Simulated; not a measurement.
# Simulated STM of Pd(111)-(√3×√3)R30°-Mn surface alloy, part 3 of 4

Wanted: filled- and empty-state images of Pd(111)-(√3×√3)R30°-Mn surface alloy.

Plane-wave DFT, LDA, built-in PAW (the session's first sound run).

So far, work function, upper face (eV): step 2 (relaxation) 5.24; step 3 (band densities for the images) 5.25.

### 4. Another functional: hamiltonian.xc = "r2scan"

This step: plane-wave DFT, r2SCAN, built-in PAW; Tersoff-Hamann images, but for the change named below.

The geometry is kept and the functional is r2SCAN; other changes against the main runs: but for the change named below files and cutoff 420 → 500.

input.yaml reads:

```yaml
crystal:
  lattice:
    - [4.7642575497, 0.0, 0.0]
    - [2.3821287749, 4.1259680682, 0.0]
    - [0.0, 0.0, 24.0376776414]
  atoms:
    - { symbol: Pd, position: [0.0, 0.0, 0.3536115313] }
    - { symbol: Pd, position: [0.3333333333, 0.3333333333, 0.3536115313] }
    - { symbol: Pd, position: [0.6666666667, 0.6666666667, 0.3536115313] }
    - { symbol: Pd, position: [1.7e-09, 0.6666666667, 0.4470437081] }
    - { symbol: Pd, position: [0.3333333317, 1.7e-09, 0.4470437081] }
    - { symbol: Pd, position: [0.6666666667, 0.3333333317, 0.4470437081] }
    - { symbol: Pd, position: [-0.0023748733, 0.3357082066, 0.5384554524] }
    - { symbol: Pd, position: [0.3357082066, 0.6666666667, 0.5384554524] }
    - { symbol: Pd, position: [0.6666666667, -0.0023748733, 0.5384554524] }
    - { symbol: Pd, position: [0.0, 0.0, 0.6285845111] }
    - { symbol: Pd, position: [0.3333333333, 0.3333333333, 0.6285845111] }
    - { symbol: Mn, position: [0.6666666667, 0.6666666667, 0.6245912557], spin: 3.5 }
magnetization:
  spin_polarized: true
kpoints:
  mp_grid: { grid: [18, 18, 1] }
hamiltonian:
  xc: r2scan
scf:
  occupations: { method: fermi_dirac, width: 0.05 }
  convergence: { dr2_threshold: 1.0e-09 }
  n_extra_bands: 25
efield:
  axis: 3
  dipole_correction: true
  ramp_position: 0.97
  ramp_width: 0.06
output:
  band_densities: [{ e_range: [-0.5, 0] }, { e_range: [0, 0.5] }]
  write_potential: true
  write_density: true
  volumetric_format: npy
```

On the command line:

```sh
dft run input.yaml --threads 8 --pin off --max-ram 12288MiB --backend cpu --events-out ev --progress --plain --runs-dir out
```

Numbers of over 12 decimals in the logs are rounded to 6 here.

The program printed:

```text
[...]
Crystal: 12 atoms, lattice volume = 472.513 Å³
Basis set: ecut = 500 eV, 11997 PW (Γ), exchange–correlation on 144×144×720 points (64 copies of the dense FFT grid, shifted against one another)
Bands: 132, of which v1, the nominal top of the filled ones, is band 107 counted from 1 (106 counted from 0)
Symmetry: 6 space group operations
k-points: 37 of 324 (time reversal used)
[...]
Starting moments: Σ|m| = 3.5 μB on 1 of 12 sites
[...]
SCF iter   1: F=—  HF=-80751.264736 eV  |F-HF|=—  |Δ(HF+E_count)|=         —  Δρ=4.86e-2 (↑4.86e-2 ↓4.69e-2)  dr2=7.78e1  dr2_τ=2.66e-1  dr2_m=5.27e-1  M=4.262 μB ∫|m|=4.604 μB  β_m=1.00  ethr=3.10e-3  p=0.000 e·Å  D=1.29e-7 V/Å  ΔV_dip=-0.00 eV  dr2_dipole=7.43e0  V_vac-E_F(+/−)=3.13/3.13 eV  ⟨swp⟩=7.0  Hψ=39282  notcnv=0  defer=266
[...]
SCF iter  56: F=-80744.734931 eV  HF=-80744.734931 eV  |F-HF|=3.64e-10  |Δ(HF+E_count)|=  8.73e-11  Δρ=9.50e-8 (↑4.84e-8 ↓9.50e-8)  dr2=4.09e-10  dr2_τ=1.84e-12  dr2_m=1.03e-11  M=8.242 μB ∫|m|=8.656 μB  ethr=1.00e-12  p=0.046 e·Å  D=1.76e-2 V/Å  ΔV_dip=-0.42 eV  dr2_dipole=4.07e-11  V_vac-E_F(+/−)=4.79/5.22 eV  ⟨swp⟩=5.4  Hψ=26719  notcnv=0
SCF 1 converged in 56 iterations: F = -80744.734931 eV  dr2 = 4.09e-10
[...]
at 10 of the mixer's solves, the last at iteration 31, it left a direction of its history that read negative out of its fit and stepped the other way along it
[...]
this state was not tested for a lower state beside it, because the mixer in use, unlike msr1, does not test its closes by its own steps (another_mixer; see scf.mixing.algorithm and scf.lower_state_search)
SCF converged after 56 iterations
an eigenvalue changed by more than its tolerance at an iteration that met the thresholds in force, so the SCF went on 2 times, its first undamped step at iteration 53: the last check found none over its tolerance
Magnetization: 8.2415 μB (110.6208 up, 102.3792 down)
Absolute magnetization: 8.6569 μB (∫|ρ↑−ρ↓|, with the PAW one-centre terms)
[...]
Per-site moments (μB) at R_I (Å): [(0.346222, 1.134641), (0.346222, 1.134641), (0.324394, 1.134641), (0.453776, 1.116986), (0.453776, 1.116986), (0.453776, 1.116986), (0.373585, 1.073546), (0.373585, 1.073546), (0.373585, 1.073546), (0.196929, 1.109449), (0.196929, 1.109449), (4.196213, 1.073546)]
Free energy (F): -80744.734931 eV
[...]
Internal energy: -80744.622263 eV  (E = F + TS)
E sigma→0 (E₀):  -80744.678597 eV
Entropy (-TS):   -0.112667 eV (-9.389 meV/atom)
Fermi energy:    4.100777 eV
Dipole field:    D = 0.017564 V/Å  (p = 0.045865 e·Å, saw-weighted, corrected)
Work function:   Φ+ = 4.7943 eV   Φ− = 5.2165 eV
[...]
--- Band table (eV; the first three rows and the last of 74) ---
  k-point 0 ↑: bands = [... 103 lower, 3.4919, 3.5594, 3.5594, 3.6146, 3.6146, 3.6250, 3.7401, 3.7401, ... 21 higher]
  k-point 1 ↑: bands = [... 103 lower, 3.4711, 3.5541, 3.5813, 3.6171, 3.6364, 3.6723, 3.6893, 3.7451, ... 21 higher]
  k-point 2 ↑: bands = [... 103 lower, 3.4487, 3.5272, 3.5940, 3.6232, 3.6486, 3.7181, 3.7395, 3.8007, ... 21 higher]
  k-point 36 ↓: bands = [... 103 lower, 4.0232, 4.0232, 4.0570, 4.1541, 4.1541, 4.3793, 5.6366, 5.8581, ... 21 higher]
--- Band densities, each state counted as filled ---
  window                                       electrons  max residual (eV)  cut levels
  e_range: [-0.5, 0]                 6.290123 + 5.663580             3.8e-6           0
  e_range: [0, 0.5]                  0.716049 + 3.740741             8.4e-6           0
```

Elapsed: 13 min, on 8 threads of Arm Neoverse V1, shared host; peak memory 8 GiB.

Numbers from this step:

- energy at zero smearing: -80744.6786 eV
- total moment: 8.242 μB
- work function, upper face: 4.794 eV
- work function, lower face: 5.216 eV
- dipole along the normal: 0.04587 e·Å
- decay constant at -0.5 V: 1.210 Å⁻¹
- decay constant at +0.5 V: 1.139 Å⁻¹
- step between the vacuum levels: -0.4222 eV

Tip height over the top atom over a1 and a2. Constant current at the density 1.782e-04 e/Å^3, sample bias -0.5 V.

Ten even steps from '_' (2.80 Å) to '@' (3.11 Å):
```
@@@@@@%%##**++====------====**##%%@@
@@@@@@%%##**++==--::::::::--==**##%%
%%%%%%%%##**==--::::......::--==**##
##%%%%####**==--::..______..::--++**
**######****==--::..________..::==++
++**######**++==::..__________::--==
++**######****==--::..________..::==
++**##%%%%####**==--::..______..::--
==**##%%%%%%%%##**==--::::......::--
==**##%%@@@@@@%%##**++==--::::::::--
==**##%%@@@@@@@@%%##**++====------==
++**##%%@@@@@@@@@@%%##**++++++======
******##%%@@@@@@@@%%%%##************
##**####%%%%@@@@@@%%%%##############
%%########%%%%%%%%%%########%%%%%%%%
@@%%%%################**####%%%%@@@@
@@@@%%%%##******************##%%@@@@
@@@@@@%%##**++++++======++**##%%@@@@
```
Columns: a1 from 0 to 0.944; rows upwards: a2 from 0 to 0.944.

Tip height over the top atom over a1 and a2. Constant current at the density 1.721e-04 e/Å^3, sample bias -0.5 V, tip polarisation 0.4 along the up spin.

Ten even steps from '_' (2.82 Å) to '@' (3.11 Å):
```
@@@@@@%%##**++==----------==++##%%@@
@@@@@@%%##**==----::::::::--==++##%%
%%%%%%%%##++==--::........::--==**##
########**++==--::..______..::--==**
**######**++==--::..________..::--++
++**####****==--::..__________..--==
++**######**++==--::..________..::--
==**########**++==--::..______..::--
==**##%%%%%%%%##++==--::........::--
==++##%%@@@@@@%%##**==----::::::::--
==++##%%@@@@@@@@%%##**++==----------
==++**%%@@@@@@@@@@%%##**++++========
++****##%%@@@@@@@@%%####********++++
******####%%@@@@@@%%################
%%##########%%%%%%%%##########%%%%%%
@@%%################******####%%@@@@
@@@@%%####********++++++****##%%@@@@
@@@@@@%%##**++++==========++**%%@@@@
```
Columns: a1 from 0 to 0.944; rows upwards: a2 from 0 to 0.944.

Tip height over the top atom over a1 and a2. Constant current at the density 2.093e-04 e/Å^3, sample bias +0.5 V.

Ten even steps from '_' (2.90 Å) to '@' (3.06 Å):
```
@@@@@@%%##**++==--------==++**##%%@@
@@@@@@%%##**==----::::::::--==**##%%
%%%%%%%%##**==--::........::--==**##
##%%%%%%##**==--::..______..::--==**
**########**++--::..________..::--++
++**######**++==::..__________..--==
++**########**++--::..________..::--
==**##%%%%%%##**==--::..______..::--
==**##%%%%%%%%##**==--::........::--
==**##%%@@@@@@%%##**==----::::::::--
++**##%%@@@@@@@@%%##**++==--------==
++**##%%@@@@@@@@@@%%##**++++======++
****##%%%%@@@@@@@@%%%%##************
########%%%%@@@@@@%%%%##############
%%%%######%%%%%%%%%%%%######%%%%%%%%
@@%%%%######################%%%%@@@@
@@@@%%%%##****************##%%%%@@@@
@@@@@@%%##**++++======++++**##%%@@@@
```
Columns: a1 from 0 to 0.944; rows upwards: a2 from 0 to 0.944.

Tip height over the top atom over a1 and a2. Constant current at the density 2.000e-04 e/Å^3, sample bias +0.5 V, tip polarisation 0.4 along the up spin.

Ten even steps from '0' (2.93 Å) to '9' (3.06 Å):
```
999865432222345689
898865422111224568
788765421100112456
677765421000001245
567765421000000124
456665432100000123
456776542100000012
456777654210000012
456788765421100112
456889886542211122
456899998654322223
456789998765444444
556789999876555555
666778898877666666
777677788777677788
887766666666677889
998765555555567899
998765444444456789
```
Columns: a1 from 0 to 0.944; rows upwards: a2 from 0 to 0.944.

Site moment by atom:

| atom | site moment (μB) |
| --- | --- |
| Pd1 | 0.35 |
| Pd2 | 0.35 |
| Pd3 | 0.32 |
| Pd4 | 0.45 |
| Pd5 | 0.45 |
| Pd6 | 0.45 |
| Pd7 | 0.37 |
| Pd8 | 0.37 |
| Pd9 | 0.37 |
| Pd10 | 0.20 |
| Pd11 | 0.20 |
| Mn12 | 4.20 |

The work function comes to 4.79 eV, -0.46 eV from the first level.

### 5. Another functional: hamiltonian.xc = "rpbe"

This step: plane-wave DFT, RPBE, built-in PAW; Tersoff-Hamann images, but for the change named below.

The geometry is kept and the functional is RPBE; other changes against the main runs: but for the change named below files.

Edit input.yaml of step 4 so:

```diff
@@ -23,3 +23,3 @@
 hamiltonian:
-  xc: r2scan
+  xc: rpbe
 scf:
```

The program printed:

```text
[...]
Crystal: 12 atoms, lattice volume = 472.513 Å³
Basis set: ecut = 420 eV, 9159 PW (Γ)
Bands: 132, of which v1, the nominal top of the filled ones, is band 107 counted from 1 (106 counted from 0)
Symmetry: 6 space group operations
k-points: 37 of 324 (time reversal used)
[...]
Starting moments: Σ|m| = 3.5 μB on 1 of 12 sites
[...]
SCF iter   1: F=—  HF=-80697.079151 eV  |F-HF|=—  |Δ(HF+E_count)|=         —  Δρ=5.32e-2 (↑5.32e-2 ↓5.32e-2)  dr2=1.05e2  dr2_m=2.66e-1  M=4.040 μB ∫|m|=4.409 μB  β_m=1.00  ethr=3.10e-3  p=0.000 e·Å  D=3.09e-7 V/Å  ΔV_dip=-0.00 eV  dr2_dipole=1.03e1  V_vac-E_F(+/−)=2.67/2.67 eV  ⟨swp⟩=7.2  Hψ=38940  notcnv=0  defer=210
[...]
SCF iter  22: F=-80687.455943 eV  HF=-80687.455943 eV  |F-HF|=1.46e-10  |Δ(HF+E_count)|=  4.07e-10  Δρ=1.54e-7 (↑1.54e-7 ↓1.25e-7)  dr2=1.14e-10  dr2_m=6.86e-11  M=4.179 μB ∫|m|=5.358 μB  ethr=1.00e-12  p=0.042 e·Å  D=1.60e-2 V/Å  ΔV_dip=-0.38 eV  dr2_dipole=6.15e-12  V_vac-E_F(+/−)=4.67/5.06 eV  ⟨swp⟩=15.9  Hψ=44840  notcnv=0
SCF 1 converged in 22 iterations: F = -80687.455943 eV  dr2 = 1.14e-10
[...]
SCF converged after 22 iterations
Magnetization: 4.1795 μB (108.5897 up, 104.4103 down)
Absolute magnetization: 5.3609 μB (∫|ρ↑−ρ↓|, with the PAW one-centre terms)
[...]
Per-site moments (μB) at R_I (Å): [(-0.071387, 1.134641), (-0.071387, 1.134641), (-0.095822, 1.134641), (-0.092267, 1.116986), (-0.092267, 1.116986), (-0.092267, 1.116986), (0.079620, 1.073546), (0.079620, 1.073546), (0.079620, 1.073546), (0.076280, 1.109449), (0.076280, 1.109449), (3.981892, 1.073546)]
Free energy (F): -80687.455943 eV
[...]
Internal energy: -80687.276564 eV  (E = F + TS)
E sigma→0 (E₀):  -80687.366254 eV
Entropy (-TS):   -0.179379 eV (-14.948 meV/atom)
Fermi energy:    4.292625 eV
Dipole field:    D = 0.016008 V/Å  (p = 0.041801 e·Å, saw-weighted, corrected)
Work function:   Φ+ = 4.6721 eV   Φ− = 5.0569 eV
[...]
--- Band table (eV; the first three rows and the last of 74) ---
  k-point 0 ↑: bands = [... 103 lower, 3.9774, 4.0413, 4.0413, 4.0417, 4.1072, 4.1072, 4.2143, 4.2143, ... 21 higher]
  k-point 1 ↑: bands = [... 103 lower, 3.9615, 4.0187, 4.0450, 4.0484, 4.1227, 4.1589, 4.1683, 4.2164, ... 21 higher]
  k-point 2 ↑: bands = [... 103 lower, 3.9283, 3.9839, 4.0242, 4.0687, 4.0971, 4.2036, 4.2305, 4.2905, ... 21 higher]
  k-point 36 ↓: bands = [... 103 lower, 4.0749, 4.0749, 4.1116, 4.1679, 4.1679, 4.3676, 5.4948, 5.7436, ... 21 higher]
--- Band densities, each state counted as filled ---
  window                                       electrons  max residual (eV)  cut levels
  e_range: [-0.5, 0]                 6.984568 + 6.441358             3.6e-6           0
  e_range: [0, 0.5]                  2.521605 + 1.972222             4.9e-6           0
```

Elapsed: 3.2 min, on 8 threads; peak memory 5.7 GiB.

This step gave:

| Property | Result |
| --- | --- |
| energy at zero smearing | -80687.3663 eV |
| total moment | 4.179 μB |
| work function, upper face | 4.672 eV |
| work function, lower face | 5.057 eV |
| dipole along the normal | 0.04180 e·Å |
| decay constant at -0.5 V | 1.155 Å⁻¹ |
| decay constant at +0.5 V | 1.075 Å⁻¹ |
| step between the vacuum levels | -0.3848 eV |

Tip height over the top atom over a1 and a2. Constant current at the density 2.119e-04 e/Å^3, sample bias -0.5 V.

Ten even steps from '0' (2.80 Å) to '9' (3.12 Å):
```
9998654333345689
9988654321223568
7887653211012356
6777653210001245
6777654210000134
5677764320000123
5678776431100013
4678887643211123
4678998765332223
4678999876544334
5678999987665555
6677899988776666
7777888887777788
8877777777777899
9987766666667899
9997665544456789
```
Columns: a1 from 0 to 0.938; rows upwards: a2 from 0 to 0.938.

Tip height over the top atom over a1 and a2. Constant current at the density 1.999e-04 e/Å^3, sample bias -0.5 V, tip polarisation 0.4 along the up spin.

Ten even steps from '0' (2.82 Å) to '9' (3.12 Å):
```
9997653322234679
8987643211123467
7887643110001346
6777643100000135
5676643200000123
4667654210000013
4577765421000012
4578887542110012
4578998754321122
4578999875433333
4568999987655444
6667899987666666
7767788887777777
8877677776667889
9987665555567899
9987654444446789
```
Columns: a1 from 0 to 0.938; rows upwards: a2 from 0 to 0.938.

Tip height over the top atom over a1 and a2. Constant current at the density 2.204e-04 e/Å^3, sample bias +0.5 V.

Ten even steps from '0' (2.87 Å) to '9' (3.08 Å):
```
9998654333345689
8988654222223568
7887653211112356
6777653210001245
5677654210000124
5677765321000123
4678876432100123
4678887643211123
4678998764322223
5678999876544334
5678999987655555
6678899988766666
7777888888777788
8877777777777889
9987666666667899
9987655444556789
```
Columns: a1 from 0 to 0.938; rows upwards: a2 from 0 to 0.938.

Tip height over the top atom over a1 and a2. Constant current at the density 2.099e-04 e/Å^3, sample bias +0.5 V, tip polarisation 0.4 along the up spin.

Ten even steps from '_' (2.91 Å) to '@' (3.07 Å):
```
@@@@%%##**==----::::::--==**##%%
%%@@%%##**==--::......::--==**##
##%%%%##**==--....____....--==**
**######**==--..__________..--==
++********==--::..________..::--
==++**##**++==::..__________..--
==++**####**++==::..________..::
==++##%%%%%%##++==::....__....::
==++##%%@@@@%%##++==--::....::::
==++##%%@@@@@@%%##++==----------
==++**%%@@@@@@@@%%**++++========
******##%%@@@@@@%%##************
####**####%%%%%%%%####**########
%%%%##******######******##%%%%%%
@@@@%%##**++++++++++++**##%%@@@@
@@@@%%##**++============**##%%@@
```
Columns: a1 from 0 to 0.938; rows upwards: a2 from 0 to 0.938.

Site moment by atom:

| atom | site moment (μB) |
| --- | --- |
| Pd1 | -0.07 |
| Pd2 | -0.07 |
| Pd3 | -0.10 |
| Pd4 | -0.09 |
| Pd5 | -0.09 |
| Pd6 | -0.09 |
| Pd7 | 0.08 |
| Pd8 | 0.08 |
| Pd9 | 0.08 |
| Pd10 | 0.08 |
| Pd11 | 0.08 |
| Mn12 | 3.98 |

The work function comes to 4.67 eV, -0.58 eV from the first level.

[end of part 3 of 4]

[Logs are printed without paths, hosts, clocks, repeated set-up lines and the standing remarks that a program may print on its own settings, such as how far it seeks lower states.]

[Hosts, paths, dates, database ids (printed as entryN), source tags and the programs' standing remarks are cut or masked in the printed files.]
